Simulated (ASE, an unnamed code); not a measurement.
# How settings change the result for Pb(100)/Ir(100) interface (55 atoms), part 2 of 2

Aim: see how far forces and energy of Pb(100)/Ir(100) interface (55 atoms) move when the settings change, and what each change costs. A setting counts as converged where the r.m.s. difference of forces stays under 1 % of the r.m.s. force.

unnamed code; Kohn-Sham DFT, PBE, PAW (set soft_2), plane waves.

The cell: 16 Pb and 39 Ir. The host structure and its lattice constant were typed by rule, without a check against the phase diagram. Beside vacuum, support functions can miss their usual error bounds without a warning. Spin–orbit coupling is left out.

So far. Step 6 (Γ point alone): Forces differ from the reference by 166 meV/Å r.m.s., 46 % of their size, far over a tolerance of 1 %; the energy by +41 meV/atom. The setting is coarser than the default on purpose. Step 7 (Changed: scf.occupations.width = 0.3): Forces differ from the reference by 25 meV/Å r.m.s., 7.0 % of their size, far over a tolerance of 1 %; the energy by -1.0 meV/atom.

### 9. What the reference run shows (continued)

Valence density in the ca plane at fractional y = 0.004, with atoms of Pb and Ir within 0.2 Å of it. It is the smooth field of the valence electrons, not physical close to the nuclei.

Ten steps, logarithmic in the rise over the least value, from '0' (0.0 e/Å³) to '9' (8.9 e/Å³), each cell a mean:
```
00000001257997421100001235654333333466531000
00000000235665321111111233443333333344321000
00000000123333212222111223333334333333321000
00000000011111123455322234543344433444421000
00000000000111135787632245654344434566531000
00000000000001136899742345654333334566531000
00000000000011135898642234543333333455421000
00000000001111124676532223333345543333321000
00000000112222122333211122233578864332211000
00000000134554221111111112223689974322211000
00000001247886421110001112233578864322211000
00000001358997521100001123443456643344321000
00000001357987421100011246775333334677631000
00000001235665321111112369997432235899852100
00000000123332212222212479997432236899852100
00000000011111123455422368986433335788742100
00000000000111124788642235654345544455421000
00000000000001135899742222333468864333211000
00000000000001135898742112223589975322210000
00000000001111123566531112223589974322211000
00000000012222112333211122333467753333211000
00000000124554211111111223433334433344321000
00000001246886421110011235654333333466531000
00000001358997521100001246764333334577531000
```
Columns run along c (16.0 Å, from fractional 0.09 to 0.85 of the cell), rows up along a (9.8 Å). Atoms in or near the plane, at fractional coordinates: Pb at (0.28, 0.00), Pb at (0.40, 0.25), Pb at (0.28, 0.50), Pb at (0.40, 0.75), Ir at (0.54, 0.40), Ir at (0.72, 0.40).

Electrostatic potential energy in the ca plane at fractional y = 0.004, with atoms of Pb and Ir within 0.2 Å of it. With pseudopotentials it is smooth inside the atoms' cores, unlike the true potential.

Ten even steps from '0' (-42 eV) to '9' (12 eV), each cell a mean:
```
99999999841321589999999986457888888644689999
99999999873124789999999998788888888877899999
99999999988778899888999998889988889888999999
99999999999999988545789987678887788866899999
99999999999999984111379875357887788643689999
99999999999999972243158875357888888633689999
99999999999999973132168987678888888766799999
99999999999999986322589998888875678888999999
99999999998888998777899999998620048999999999
99999999986446899999999999998400027999999999
99999999851112689999999999998510037999999999
99999999731431489999999998788764478888899999
99999999841321589999999973126888887522489999
99999999873224799999999830002799985000058999
99999999988778899888899720001799985000058999
99999999999999988544689851004889986200279999
99999999999999985111268986567876678755789999
99999999999999983243158999888731147888999999
99999999999999984122158999998500016899999999
99999999999999987322489999998510017899999999
99999999998888998877899999998742258999999999
99999999986446899999999998788887788877899999
99999999851112689999999986457898898744689999
99999999831431489999999974247888888522589999
```
Columns run along c (16.0 Å, from fractional 0.09 to 0.85 of the cell; values clipped at the 3rd and 97th percentile), rows up along a (9.8 Å). Atoms in or near the plane, at fractional coordinates: Pb at (0.28, 0.00), Pb at (0.40, 0.25), Pb at (0.28, 0.50), Pb at (0.40, 0.75), Ir at (0.54, 0.40), Ir at (0.72, 0.40).

Mean intrinsic-atomic-orbital charges: Ir +0.02, Pb -0.05 e. Among metals such projection charges depend strongly on the orbitals used and are no measure of ionicity. By these charges the region 'Ir' has given 0.72 e to 'Pb'; where the regions aren't neutral units, this includes their ionic charge. Within 0.4 eV of the Fermi level the largest share is Ir d (75 % of the projected weight). The potential slopes across the vacuum by 0.18 eV/Å: the slab bears a dipole, and with periodic images along the normal there is no flat vacuum level to read.

### 10. Local order

These statistics describe the geometry on which the runs were made.

Normalised to the volume that the atoms fill. g(r), total and by pair (bins of 0.1 Å):

```
r (Å)  total  Ir-Ir  Ir-Pb  Pb-Pb
 2.55   0.00   0.00   0.00   0.00
 2.65   3.59   7.14   0.00   0.00
 2.75  10.40  20.70   0.00   0.00
 2.85   0.07   0.00   0.17   0.00
 2.95   0.13   0.00   0.32   0.00
 3.05   0.12   0.00   0.30   0.00
 3.15   0.12   0.00   0.28   0.00
 3.25   0.16   0.00   0.40   0.00
 3.35   0.20   0.00   0.49   0.00
 3.45   1.81   0.00   0.00  21.40
 3.55   1.28   0.00   0.22  14.10
 3.65   0.09   0.00   0.21   0.00
 3.75   0.36   0.48   0.30   0.00
 3.85   3.08   5.89   0.28   0.00
 3.95   0.44   0.59   0.36   0.00
 4.05   0.03   0.00   0.08   0.00
 4.15   0.13   0.00   0.32   0.00
 4.25   0.06   0.00   0.15   0.00
 4.35   0.03   0.00   0.07   0.00
 4.45   0.14   0.00   0.35   0.00
 4.55   0.08   0.00   0.20   0.00
 4.65   1.99   3.69   0.32   0.00
 4.75   4.88   9.56   0.18   0.00
 4.85   0.39   0.00   0.47   2.27
 4.95   0.70   0.00   0.34   6.64
 5.05   0.13   0.00   0.32   0.00
 5.15   0.13   0.00   0.31   0.00
 5.25   0.21   0.00   0.50   0.00
 5.35   0.28   0.16   0.48   0.00
 5.45   2.52   4.51   0.60   0.00
 5.55   0.34   0.30   0.45   0.00
 5.65   0.16   0.00   0.39   0.00
 5.75   0.19   0.00   0.46   0.00
 5.85   0.20   0.00   0.48   0.00
 5.95   0.34   0.00   0.47   1.70
 6.05   2.83   3.51   0.53   9.97
 6.15   2.41   4.41   0.44   0.18
 6.25   0.19   0.00   0.46   0.00
 6.35   0.13   0.00   0.31   0.00
 6.45   0.23   0.00   0.56   0.00
 6.55   0.16   0.00   0.39   0.00
 6.65   0.76   1.07   0.53   0.00
 6.75   0.38   0.25   0.61   0.00
 6.85   0.19   0.00   0.44   0.14
```

A closer look about Ir37, which bears the longest force: 9 atoms, nearest first, numbered in the order of the input, with positions taken from that point.

```
atom      x      y      z  distance (Å)  intrinsic-atomic-orbital charge (e)     Fx     Fy  Fz (eV/Å)
Ir37   0.00   0.00   0.00          0.00                                -0.07   0.22  -0.10      -1.11
Ir34  -2.23   1.52   0.01          2.70                                -0.07  -0.10  -0.09      -1.11
Ir40  -1.51  -2.24  -0.02          2.70                                -0.06   0.28  -0.36      -0.85
Ir22   1.54   2.23  -0.03          2.71                                -0.06  -0.08   0.29      -0.77
Ir25   2.28  -1.50  -0.01          2.73                                -0.06   0.14  -0.10      -0.85
Ir36  -1.91  -0.39  -1.93          2.74                                 0.10   0.47   0.28      -0.12
Ir24   0.42  -1.89  -1.95          2.75                                 0.10  -0.32   0.04       0.38
Ir21  -0.34   1.92  -1.95          2.76                                 0.11  -0.17  -0.64       0.15
Ir48   1.94   0.38  -1.94          2.77                                 0.11  -0.60  -0.24       0.18
```

### 11. Results

| Item | Value |
| --- | --- |
| free energy per atom | -11926.3736 eV/atom |
| r.m.s. force component | 0.3621 eV/Å |
| wall time of the 6 DFT runs | 20 min |

In words: Tightening the reference moves its forces by 0.25 % with a cutoff of 500 eV, within the tolerance. No finished run tests a denser k-mesh on its own, so convergence there is open, and in a cell without a clear gap sampling can be the largest error. Of the other numerical variants, support functions high (0.29 %) and support functions low (0.48 %) stay within 1 % of the reference; scf.occupations.width = 0.3 (7.0 %) and Γ point alone (46 %) lie over 1 %. Differences between support functions and plane waves include what basis error the plane-wave run still has.

41 levels are partly filled, by over 2 % (on the run's k-points), as in a metal.

What to keep in mind: The geometry was built by rule, was displaced at random and isn't relaxed at this level: its force components are 0.36 eV/Å r.m.s. The slab bears a dipole and has periodic images along its normal, so a spurious field crosses the vacuum.

Measured cost of this study's runs, whether or not they are used above (Ir39Pb16, 55 atoms), on shared hosts:

| program | run | level | k-mesh | cutoff | hardware | wall time |
| --- | --- | --- | --- | --- | --- | --- |
| ASE | building the cell | – | – | – | 1 thread of Intel Xeon at 2.80GHz (Skylake/Cascade Lake) | 2.2 s |
| unnamed code | SCF and DOS | PBE | 2×2×1 | 420 eV | 8 threads of Arm Neoverse V1 | 2.5 min |
| unnamed code | SCF | PBE, low-accuracy support functions | 2×2×1 | 420 eV | 8 threads of Arm Neoverse V1 | 95 s |
| unnamed code | SCF | PBE, high-accuracy support functions | 2×2×1 | 420 eV | 8 threads of Arm Neoverse V1 | 11 min |
| unnamed code | SCF and DOS | PBE | 2×2×1 | 500 eV | 8 threads of Arm Neoverse V1 | 2.8 min |
| unnamed code | SCF and DOS (altered settings) | PBE | 1×1×1 | 420 eV | 8 threads of Arm Neoverse V1 | 31 s |
| unnamed code | SCF and DOS (altered settings) | PBE | 2×2×1 | 420 eV | 8 threads of Arm Neoverse V1 | 2.2 min |

[Logs are printed without paths, hosts, clocks, repeated set-up lines and the standing remarks that a program may print on its own settings, such as how far it seeks lower states.]

[Hosts, paths, dates, database ids (printed as entryN), source tags and the programs' standing remarks are cut or masked in the printed files.]
